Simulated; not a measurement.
# FeCo/KZnF3/FeCo: the effect of an inserted layer, part 9 of 11

Aim: how does a layer inserted at one face change the conductance of FeCo/KZnF3/FeCo? Both electrodes are FeCo B2(001) sqrt2 x sqrt2; the barrier is KZnF3 perovskite(001) (ZnF2 and ZnF2 faces). In the first transport cell, after relaxation, the nearest pair of electrode and barrier is Co–F at 2.12 Å, along the normal, at the lower face and Co–F at 2.12 Å, along the normal, at the upper one. Added layers are forced onto the same net, whatever their own spacing. A cell of one octahedron a layer forbids their tilts. All share a net of side 4.068 Å, which strains the lower electrode by +1.3 % and the barrier by -1.3 %, against typed lattice constants near PBE's. The first steps treat the bulk electrodes alone.

PBE DFT, plane waves, PAW files (the session's first sound run).

So far, conductance g0 of the lead (G₀): step 9 (conductance on a fine mesh, inserted 2 monolayer of Al at …) 1.95.

The structure was built from a prototype and need not be the compound's stable phase.

### Step 10. Conductance with antiparallel moments, inserted 2 monolayer of Al at the left face, gap between the electrodes 17.64 Å

Level of this step: PBE DFT, plane waves, PAW files; ballistic transmission by layer matching between semi-infinite leads.

The antiparallel state for this cell.

Contents of input.yaml:

```yaml
crystal:
  lattice:
    - [4.068, 0.0, 0.0]
    - [0.0, 4.068, 0.0]
    - [0.0, 0.0, 70.7358779721]
  atoms:
    - { symbol: Co, position: [0.5, 0.0, 0.0989596821], spin: 1.7 }
    - { symbol: Co, position: [0.0, 0.5, 0.0989596821], spin: 1.7 }
    - { symbol: Fe, position: [0.0, 0.0, 0.1187916546], spin: 2.4 }
    - { symbol: Fe, position: [0.5, 0.5, 0.1187916546], spin: 2.4 }
    - { symbol: Co, position: [0.5, 0.0, 0.138623627], spin: 1.7 }
    - { symbol: Co, position: [0.0, 0.5, 0.138623627], spin: 1.7 }
    - { symbol: Fe, position: [0.0, 0.0, 0.1584555994], spin: 2.4 }
    - { symbol: Fe, position: [0.5, 0.5, 0.1584555994], spin: 2.4 }
    - { symbol: Co, position: [0.5, 0.0, 0.1782875718], spin: 1.7 }
    - { symbol: Co, position: [0.0, 0.5, 0.1782875718], spin: 1.7 }
    - { symbol: Fe, position: [0.0, 0.0, 0.1981195443], spin: 2.4 }
    - { symbol: Fe, position: [0.5, 0.5, 0.1981195443], spin: 2.4 }
    - { symbol: Co, position: [0.5, 0.0, 0.2179515167], spin: 1.7 }
    - { symbol: Co, position: [0.0, 0.5, 0.2179515167], spin: 1.7 }
    - { symbol: Fe, position: [0.0, 0.0, 0.2377834891], spin: 2.4 }
    - { symbol: Fe, position: [0.5, 0.5, 0.2377834891], spin: 2.4 }
    - { symbol: Co, position: [0.5, 0.0, 0.2576154616], spin: 1.7 }
    - { symbol: Co, position: [0.0, 0.5, 0.2576154616], spin: 1.7 }
    - { symbol: Fe, position: [0.0, 0.0, 0.277447434], spin: 2.4 }
    - { symbol: Fe, position: [0.5, 0.5, 0.277447434], spin: 2.4 }
    - { symbol: Co, position: [0.5, 0.0, 0.2972794064], spin: 1.7 }
    - { symbol: Co, position: [0.0, 0.5, 0.2972794064], spin: 1.7 }
    - { symbol: Fe, position: [0.0, 0.0, 0.3171113788], spin: 2.4 }
    - { symbol: Fe, position: [0.5, 0.5, 0.3171113788], spin: 2.4 }
    - { symbol: Co, position: [0.5, 0.0, 0.3369433513], spin: 1.7 }
    - { symbol: Co, position: [0.0, 0.5, 0.3369433513], spin: 1.7 }
    - { symbol: Fe, position: [0.0, 0.0, 0.3567753237], spin: 2.4 }
    - { symbol: Fe, position: [0.5, 0.5, 0.3567753237], spin: 2.4 }
    - { symbol: Co, position: [0.5, 0.0, 0.3762155487], spin: 1.7 }
    - { symbol: Co, position: [0.0, 0.5, 0.3762155487], spin: 1.7 }
    - { symbol: Al, position: [0.0, 0.0, 0.3967447419] }
    - { symbol: Al, position: [0.5, 0.5, 0.3962424336] }
    - { symbol: Al, position: [0.5, 0.0, 0.4245724479] }
    - { symbol: Al, position: [0.0, 0.5, 0.4245724479] }
    - { symbol: F, position: [0.5, 0.0, 0.4527606391] }
    - { symbol: F, position: [0.0, 0.5, 0.4527606391] }
    - { symbol: Zn, position: [0.5, 0.5, 0.4597508421] }
    - { symbol: F, position: [0.5, 0.5, 0.4868100647] }
    - { symbol: K, position: [0.0, 0.0, 0.4977026633] }
    - { symbol: F, position: [0.5, 0.0, 0.5227249286] }
    - { symbol: F, position: [0.0, 0.5, 0.5227249286] }
    - { symbol: Zn, position: [0.5, 0.5, 0.5293371131] }
    - { symbol: F, position: [0.5, 0.5, 0.5563277113] }
    - { symbol: K, position: [0.0, 0.0, 0.5672946665] }
    - { symbol: F, position: [0.5, 0.0, 0.5929895297] }
    - { symbol: F, position: [0.0, 0.5, 0.5929895297] }
    - { symbol: Zn, position: [0.5, 0.5, 0.6030901264] }
    - { symbol: Co, position: [0.5, 0.0, 0.6255666546], spin: -1.7 }
    - { symbol: Co, position: [0.0, 0.5, 0.6255666546], spin: -1.7 }
    - { symbol: Fe, position: [0.0, 0.0, 0.6432246763], spin: -2.4 }
    - { symbol: Fe, position: [0.5, 0.5, 0.6432246763], spin: -2.4 }
    - { symbol: Co, position: [0.5, 0.0, 0.6630566487], spin: -1.7 }
    - { symbol: Co, position: [0.0, 0.5, 0.6630566487], spin: -1.7 }
    - { symbol: Fe, position: [0.0, 0.0, 0.6828886212], spin: -2.4 }
    - { symbol: Fe, position: [0.5, 0.5, 0.6828886212], spin: -2.4 }
    - { symbol: Co, position: [0.5, 0.0, 0.7027205936], spin: -1.7 }
    - { symbol: Co, position: [0.0, 0.5, 0.7027205936], spin: -1.7 }
    - { symbol: Fe, position: [0.0, 0.0, 0.722552566], spin: -2.4 }
    - { symbol: Fe, position: [0.5, 0.5, 0.722552566], spin: -2.4 }
    - { symbol: Co, position: [0.5, 0.0, 0.7423845384], spin: -1.7 }
    - { symbol: Co, position: [0.0, 0.5, 0.7423845384], spin: -1.7 }
    - { symbol: Fe, position: [0.0, 0.0, 0.7622165109], spin: -2.4 }
    - { symbol: Fe, position: [0.5, 0.5, 0.7622165109], spin: -2.4 }
    - { symbol: Co, position: [0.5, 0.0, 0.7820484833], spin: -1.7 }
    - { symbol: Co, position: [0.0, 0.5, 0.7820484833], spin: -1.7 }
    - { symbol: Fe, position: [0.0, 0.0, 0.8018804557], spin: -2.4 }
    - { symbol: Fe, position: [0.5, 0.5, 0.8018804557], spin: -2.4 }
    - { symbol: Co, position: [0.5, 0.0, 0.8217124282], spin: -1.7 }
    - { symbol: Co, position: [0.0, 0.5, 0.8217124282], spin: -1.7 }
    - { symbol: Fe, position: [0.0, 0.0, 0.8415444006], spin: -2.4 }
    - { symbol: Fe, position: [0.5, 0.5, 0.8415444006], spin: -2.4 }
    - { symbol: Co, position: [0.5, 0.0, 0.861376373], spin: -1.7 }
    - { symbol: Co, position: [0.0, 0.5, 0.861376373], spin: -1.7 }
    - { symbol: Fe, position: [0.0, 0.0, 0.8812083454], spin: -2.4 }
    - { symbol: Fe, position: [0.5, 0.5, 0.8812083454], spin: -2.4 }
    - { symbol: Co, position: [0.5, 0.0, 0.9010403179], spin: -1.7 }
    - { symbol: Co, position: [0.0, 0.5, 0.9010403179], spin: -1.7 }
magnetization:
  spin_polarized: true
kpoints:
  mp_grid: { grid: [8, 8, 1] }
scf:
  occupations: { method: fermi_dirac, width: 0.1 }
  max_iter: 150
hamiltonian:
  xc: pbe
output:
  transmission:
    kmesh: [18, 18]
    e_range: [-0.26, 0.27]
    de: 0.0375
    leads: [[12, 16], [61, 65]]
```

Run with:

```sh
$ dft run input.yaml --threads 8 --pin off --max-ram 40960MiB --backend cuda --events-out ev --progress --plain --runs-dir out
```

Numbers of over 12 decimals in the logs are rounded to 6 here.

The program printed:

```text
[...]
Crystal: 77 atoms, lattice volume = 1170.581 Å³
Basis set: ecut = 420 eV, 22965 PW (Γ)
Bands: 742, of which v1, the nominal top of the filled ones, is band 557 counted from 1 (556 counted from 0)
Symmetry: 8 space group operations
[...]
k-points: 15 of 64
[...]
Starting moments: Σ|m| = 121.6 μB on 60 of 77 sites
Starting magnetic order: compensated ferrimagnet; no operation exchanges its spin sublattices
[...]
SCF iter   1: F=—  HF=-311137.843202 eV  |F-HF|=—  |Δ(HF+E_count)|=         —  Δρ=7.06e-2 (↑7.06e-2 ↓6.97e-2)  dr2=1.68e2  dr2_m=3.26e1  M=-0.983 μB ∫|m|=138.082 μB  β_m=0.30  ethr=3.10e-3  ⟨swp⟩=6.2  Hψ=90076  notcnv=0  defer=1826
[...]
SCF iter   4: F=—  HF=-311143.835863 eV  |F-HF|=—  |Δ(HF+E_count)|=    8.53e0  Δρ=1.51e-2 (↑1.46e-2 ↓1.51e-2)  dr2=9.77e0  dr2_m=1.37e0  M=-0.991 μB ∫|m|=140.619 μB  β_m=0.56  ethr=5.90e-4  ⟨swp⟩=2.5  Hψ=35876  notcnv=0  defer=2684
[...]
SCF 1 converged in 17 iterations: F = -311147.048134 eV  dr2 = 2.35e-8
[...]
SCF converged after 17 iterations
[...]
--- Transmission ---
  basis      : 145 plane waves across, 60 finite elements along
  points     : 55, standing for a mesh of 18 x 18
[...]
filled         : 49.0 meV under the level at which it is neutral
    channels       : 2.194444e0 up, 1.669753e0 down
[...]
slowest decay  : 0.0076 /Å at (0.2778, 0.2778)
[...]
filled         : 48.1 meV under the level at which it is neutral
    channels       : 1.719136e0 up, 2.194444e0 down
[...]
slowest decay  : 0.0172 /Å at (0.3889, 0.0000)
  junction   : crystal 0 to crystal 1, 16.12 to 53.21 Å
    transmission   : 4.366794e-4 up, 4.919442e-4 down
[...]
resistance     : 3.5809e0 Ω µm² beyond half of each lead's own
```

It took 2.9 min on 1 × NVIDIA GB200 with 8 threads of Arm Neoverse V2, shared host; peak memory 3.6 GiB; 18 min of CPU time.

This step gave:

```
free energy                                   : -311147.0481 eV
magnetization                                 : -1.089 μB
transmission at the Fermi level, spin up      : 4.37e-4
transmission at the Fermi level, spin down    : 4.92e-4
junction conductance                          : 2.79e11 S/m²
error estimates by source, in the log's order : 1.4, 8.1, 65.1, 195.2, 106.4 %
resistance-area product beyond the leads      : 3.581 Ω um²
```

Each spin. Table of transmission, zone mean by energy, zero at the Fermi level:

| energy (eV) | transmission, up | transmission, down |
| --- | --- | --- |
| -0.260 | 4.3e-6 | 0.00101 |
| -0.223 | 1.0e-5 | 0.00449 |
| -0.185 | 2.8e-5 | 6.3e-4 |
| -0.147 | 4.8e-5 | 3.6e-4 |
| -0.110 | 9.6e-5 | 1.9e-4 |
| -0.072 | 1.5e-4 | 3.9e-4 |
| -0.035 | 2.4e-4 | 0.00149 |
| 0.003 | 4.4e-4 | 4.9e-4 |
| 0.040 | 7.6e-4 | 2.1e-4 |
| 0.077 | 0.00181 | 2.7e-4 |
| 0.115 | 0.00940 | 1.2e-4 |
| 0.152 | 0.0141 | 2.6e-4 |
| 0.190 | 0.00972 | 1.4e-4 |
| 0.228 | 0.00665 | 1.5e-4 |
| 0.265 | 0.00510 | 1.0e-4 |

Each spin. Open channels, zone mean against energy, zero at the Fermi level:

| energy (eV) | lower lead, up | upper lead, up | lower lead, down | upper lead, down |
| --- | --- | --- | --- | --- |
| -0.260 | 2.00 | 0.713 | 0.701 | 2.00 |
| -0.223 | 2.05 | 0.799 | 0.762 | 2.05 |
| -0.185 | 2.06 | 0.861 | 0.812 | 2.06 |
| -0.147 | 2.11 | 0.929 | 0.929 | 2.11 |
| -0.110 | 2.08 | 1.09 | 1.09 | 2.08 |
| -0.072 | 2.16 | 1.22 | 1.23 | 2.16 |
| -0.035 | 2.22 | 1.44 | 1.44 | 2.22 |
| 0.003 | 2.19 | 1.72 | 1.67 | 2.19 |
| 0.040 | 2.24 | 1.94 | 1.94 | 2.24 |
| 0.077 | 2.23 | 2.23 | 2.23 | 2.26 |
| 0.115 | 2.31 | 2.61 | 2.58 | 2.31 |
| 0.152 | 2.34 | 3.03 | 2.95 | 2.34 |
| 0.190 | 2.32 | 3.66 | 3.65 | 2.32 |
| 0.228 | 2.38 | 4.00 | 4.00 | 2.38 |
| 0.265 | 2.40 | 4.01 | 4.04 | 2.40 |

Transmission over k1 and k2. At 0.0025 eV from the Fermi level, spin up; zeros and values more than six decades under the largest are shown at that floor.

log10 of the mean of each cell; the least values stand at a floor. Values, 12 rows by 16 columns:
```
-8.0 -8.0 -8.0 -8.0 -8.0 -8.0 -8.0 -8.0 -8.0 -8.0 -8.0 -8.0 -8.0 -8.0 -8.0 -8.0
-8.0 -8.0 -8.0 -8.0 -8.0 -8.0 -8.0 -8.0 -8.0 -8.0 -8.0 -8.0 -8.0 -8.0 -8.0 -8.0
-8.0 -8.0 -8.0 -8.0 -8.0 -5.6 -4.1 -4.2 -5.2 -4.2 -4.1 -5.7 -8.0 -8.0 -8.0 -8.0
-8.0 -8.0 -8.0 -8.0 -5.4 -4.5 -2.9 -3.1 -4.1 -3.0 -3.0 -4.5 -5.5 -8.0 -8.0 -8.0
-8.0 -8.0 -8.0 -7.8 -3.8 -2.9 -2.4 -2.2 -2.7 -2.2 -2.4 -3.0 -3.9 -7.9 -8.0 -8.0
-8.0 -8.0 -8.0 -7.8 -4.5 -3.6 -3.0 -2.2 -2.7 -2.3 -3.0 -3.7 -4.6 -7.9 -8.0 -8.0
-8.0 -8.0 -8.0 -7.5 -3.9 -3.0 -2.4 -2.1 -2.5 -2.1 -2.5 -3.1 -4.0 -7.6 -8.0 -8.0
-8.0 -8.0 -8.0 -8.0 -4.2 -3.3 -2.6 -2.7 -3.6 -2.6 -2.6 -3.3 -4.3 -8.0 -8.0 -8.0
-8.0 -8.0 -8.0 -8.0 -8.0 -5.3 -3.8 -3.9 -4.9 -3.9 -3.8 -5.4 -8.0 -8.0 -8.0 -8.0
-8.0 -8.0 -8.0 -8.0 -8.0 -8.0 -8.0 -7.5 -8.0 -7.5 -8.0 -8.0 -8.0 -8.0 -8.0 -8.0
-8.0 -8.0 -8.0 -8.0 -8.0 -8.0 -8.0 -8.0 -8.0 -8.0 -8.0 -8.0 -8.0 -8.0 -8.0 -8.0
-8.0 -8.0 -8.0 -8.0 -8.0 -8.0 -8.0 -8.0 -8.0 -8.0 -8.0 -8.0 -8.0 -8.0 -8.0 -8.0
```
Columns: k1 (b1) from -0.5 to 0.444; rows upwards: k2 (b2) from -0.5 to 0.444.

Transmission over k1 and k2. At 0.0025 eV from the Fermi level, spin dn; zeros and values more than six decades under the largest are shown at that floor.

log10 of the mean of each cell; the least values stand at a floor. Values, 12 rows by 16 columns:
```
-8.0 -8.0 -8.0 -8.0 -8.0 -8.0 -8.0 -8.0 -8.0 -8.0 -8.0 -8.0 -8.0 -8.0 -8.0 -8.0
-8.0 -8.0 -8.0 -7.6 -7.8 -8.0 -8.0 -8.0 -8.0 -8.0 -8.0 -8.0 -7.7 -7.6 -8.0 -8.0
-8.0 -8.0 -7.6 -8.0 -8.0 -4.4 -2.5 -2.8 -3.9 -2.8 -2.6 -4.5 -8.0 -7.9 -7.6 -8.0
-8.0 -8.0 -8.0 -8.0 -4.2 -3.2 -2.4 -2.7 -3.8 -2.6 -2.4 -3.2 -4.3 -8.0 -8.0 -8.0
-7.9 -8.0 -8.0 -6.2 -2.3 -2.4 -2.9 -3.3 -3.8 -3.2 -2.9 -2.3 -2.4 -6.3 -8.0 -8.0
-8.0 -8.0 -8.0 -6.2 -3.2 -3.3 -3.8 -3.5 -3.9 -3.5 -3.8 -3.2 -3.3 -6.3 -8.0 -8.0
-8.0 -8.0 -8.0 -5.9 -2.5 -2.6 -3.0 -3.3 -3.6 -3.3 -3.0 -2.5 -2.6 -6.0 -8.0 -8.0
-8.0 -8.0 -8.0 -8.0 -2.7 -2.6 -2.7 -3.2 -4.3 -3.1 -2.7 -2.6 -2.8 -8.0 -8.0 -8.0
-8.0 -8.0 -7.8 -8.0 -8.0 -4.1 -2.2 -2.5 -3.6 -2.5 -2.3 -4.2 -8.0 -8.0 -7.7 -8.0
-8.0 -8.0 -7.7 -7.6 -8.0 -8.0 -8.0 -5.9 -6.8 -5.9 -8.0 -8.0 -8.0 -7.6 -7.8 -8.0
-7.9 -8.0 -8.0 -7.9 -7.8 -8.0 -8.0 -8.0 -8.0 -8.0 -8.0 -8.0 -7.8 -8.0 -8.0 -8.0
-8.0 -8.0 -8.0 -8.0 -8.0 -8.0 -7.9 -8.0 -8.0 -8.0 -8.0 -8.0 -8.0 -8.0 -8.0 -8.0
```
Columns: k1 (b1) from -0.5 to 0.444; rows upwards: k2 (b2) from -0.5 to 0.444.

G = 2.8e11 S/m² (1/G = 3.58 Ω µm²), 1.2 times the parallel value, a change inside the error estimates. The largest error estimate is 195 %, from the leads' potential steps. In the worse lead the potential repeats within 23 meV, which the program lets pass, though it still puts 195 % of error on the junction's conductance through them.

### Step 11. Relaxation, 31 atoms, inserted 1 monolayer of Cr at the left face

This step: PBE DFT, plane waves, PAW files.

System of this step: FeCo/1 monolayer of Cr/KZnF3/FeCo. The cell holds 31 atoms: 8 Fe, 8 Co, 2 Cr, 8 F, 3 Zn and 2 K. Its edges and angles: a = 4.068 Å, b = 4.068 Å, c = 38.422 Å, α = 90.0°, β = 90.0°, γ = 90.0°. Vacuum lies along c.

The new interface needs a relaxation of its own, since bond lengths at the faces set the dipole and the overlap. A short slab in vacuum serves: only the barrier and the layers next to it are taken over, and later cells can add or drop layers in the barrier's middle. The dipole correction removes the field that unlike faces would set up across the vacuum.

Contents of input.yaml:

```yaml
crystal:
  lattice:
    - [4.068, 0.0, 0.0]
    - [0.0, 4.068, 0.0]
    - [0.0, 0.0, 38.4217531501]
  atoms:
    - { symbol: Fe, position: [0.0, 0.0, 0.2082153818], spin: 2.4 }
    - { symbol: Fe, position: [0.5, 0.5, 0.2082153818], spin: 2.4 }
    - { symbol: Co, position: [0.5, 0.0, 0.2448410235], spin: 1.7 }
    - { symbol: Co, position: [0.0, 0.5, 0.2448410235], spin: 1.7 }
    - { symbol: Fe, position: [0.0, 0.0, 0.2814666652], spin: 2.4 }
    - { symbol: Fe, position: [0.5, 0.5, 0.2814666652], spin: 2.4 }
    - { symbol: Co, position: [0.5, 0.0, 0.3180923069], spin: 1.7 }
    - { symbol: Co, position: [0.0, 0.5, 0.3180923069], spin: 1.7 }
    - { symbol: Cr, position: [0.0, 0.0, 0.3643063605], spin: 3.0 }
    - { symbol: Cr, position: [0.5, 0.5, 0.3643063605], spin: 3.0 }
    - { symbol: F, position: [0.0, 0.0, 0.4166204752] }
    - { symbol: F, position: [0.5, 0.5, 0.4166204752] }
    - { symbol: Zn, position: [0.0, 0.5, 0.4166204752] }
    - { symbol: F, position: [0.0, 0.5, 0.470709626] }
    - { symbol: K, position: [0.5, 0.0, 0.470709626] }
    - { symbol: F, position: [0.0, 0.0, 0.5247987768] }
    - { symbol: F, position: [0.5, 0.5, 0.5247987768] }
    - { symbol: Zn, position: [0.0, 0.5, 0.5247987768] }
    - { symbol: F, position: [0.0, 0.5, 0.5788879276] }
    - { symbol: K, position: [0.5, 0.0, 0.5788879276] }
    - { symbol: F, position: [0.0, 0.0, 0.6329770784] }
    - { symbol: F, position: [0.5, 0.5, 0.6329770784] }
    - { symbol: Zn, position: [0.0, 0.5, 0.6329770784] }
    - { symbol: Co, position: [0.0, 0.0, 0.6819076931], spin: 1.7 }
    - { symbol: Co, position: [0.5, 0.5, 0.6819076931], spin: 1.7 }
    - { symbol: Fe, position: [0.5, 0.0, 0.7185333348], spin: 2.4 }
    - { symbol: Fe, position: [0.0, 0.5, 0.7185333348], spin: 2.4 }
    - { symbol: Co, position: [0.0, 0.0, 0.7551589765], spin: 1.7 }
    - { symbol: Co, position: [0.5, 0.5, 0.7551589765], spin: 1.7 }
    - { symbol: Fe, position: [0.5, 0.0, 0.7917846182], spin: 2.4 }
    - { symbol: Fe, position: [0.0, 0.5, 0.7917846182], spin: 2.4 }
magnetization:
  spin_polarized: true
kpoints:
  mp_grid: { grid: [6, 6, 1] }
scf:
  occupations: { method: fermi_dirac, width: 0.1 }
  max_iter: 150
hamiltonian:
  xc: pbe
efield:
  axis: 3
  dipole_correction: true
relax:
  f_tol: 0.04
  max_steps: 60
output:
  forces: true
```

The program printed:

```text
[...]
Crystal: 31 atoms, lattice volume = 635.827 Å³
Basis set: ecut = 420 eV, 12481 PW (Γ), exchange–correlation on 60×60×540 points (8 copies of the dense FFT grid, shifted against one another)
Bands: 265, of which v1, the nominal top of the filled ones, is band 201 counted from 1 (200 counted from 0)
Symmetry: 8 space group operations
k-points: 10 of 36
[...]
- { symbol: F, position: [0.5, 0.5, 0.627604] }
    - { symbol: Zn, position: [0, 0.5, 0.640040] }
    - { symbol: Co, position: [0, 0.0, 0.684272] }
    - { symbol: Co, position: [0.5, 0.5, 0.684272] }
    - { symbol: Fe, position: [0.5, 0.0, 0.717204] }
    - { symbol: Fe, position: [0, 0.5, 0.716295] }
    - { symbol: Co, position: [0, 0.0, 0.755915] }
    - { symbol: Co, position: [0.5, 0.5, 0.755915] }
    - { symbol: Fe, position: [0.5, 0.0, 0.789627] }
    - { symbol: Fe, position: [0, 0.5, 0.789601] }
[key lines of the parts left out:]
SCF converged after 4 iterations
Dipole field:    D = 0.001827 V/Å  (p = 0.006418 e·Å, saw-weighted, corrected)
Work function:   Φ+ = 3.9050 eV   Φ− = 3.9752 eV
```

Run time: 51 s. Hardware: 1 × NVIDIA GB200 with 8 threads; peak memory 1.7 GiB.

The steps of the relaxation:

| step | energy less that of the first step (eV) | largest force component (eV/Å) |
| --- | --- | --- |
| 1 | 0.0000 | 2.6978 |
| 2 | -0.9353 | 1.7009 |
| 3 | -1.3954 | 0.5264 |
| 4 | -1.4889 | 0.5826 |
| 5 | -1.5157 | 0.2527 |
| 6 | -1.5373 | 0.1055 |
| 7 | -1.5448 | 0.0729 |
| 8 | -1.5495 | 0.0772 |
| 9 | -1.5514 | 0.0557 |
| 10 | -1.5525 | 0.0325 |
| 11 | -1.5525 | 0.0326 |

The run keeps the 8 symmetry operations that it works with, so distortions that break them were not tested.

The atoms that moved most (Å):

| atom | dx | dy | dz | length |
| --- | --- | --- | --- | --- |
| Fe1 | 0.000 | 0.000 | 0.280 | 0.280 |
| Fe2 | 0.000 | 0.000 | 0.280 | 0.280 |
| Zn23 | 0.000 | 0.000 | 0.271 | 0.271 |
| F14 | 0.000 | 0.000 | -0.265 | 0.265 |
| Zn13 | 0.000 | 0.000 | -0.230 | 0.230 |
| F17 | 0.000 | 0.000 | -0.230 | 0.230 |
| F16 | 0.000 | 0.000 | -0.230 | 0.230 |
| Fe6 | 0.000 | 0.000 | 0.229 | 0.229 |

The largest force component on a free atom ends at 0.033 eV/Å. The work functions of the outer faces are 3.98 and 3.90 eV.

(Part 9 of 11 ends here.)

[Logs are printed without paths, hosts, clocks, repeated set-up lines and the standing remarks that a program may print on its own settings, such as how far it seeks lower states.]

[Hosts, paths, dates, database ids (printed as entryN), source tags and the programs' standing remarks are cut or masked in the printed files.]
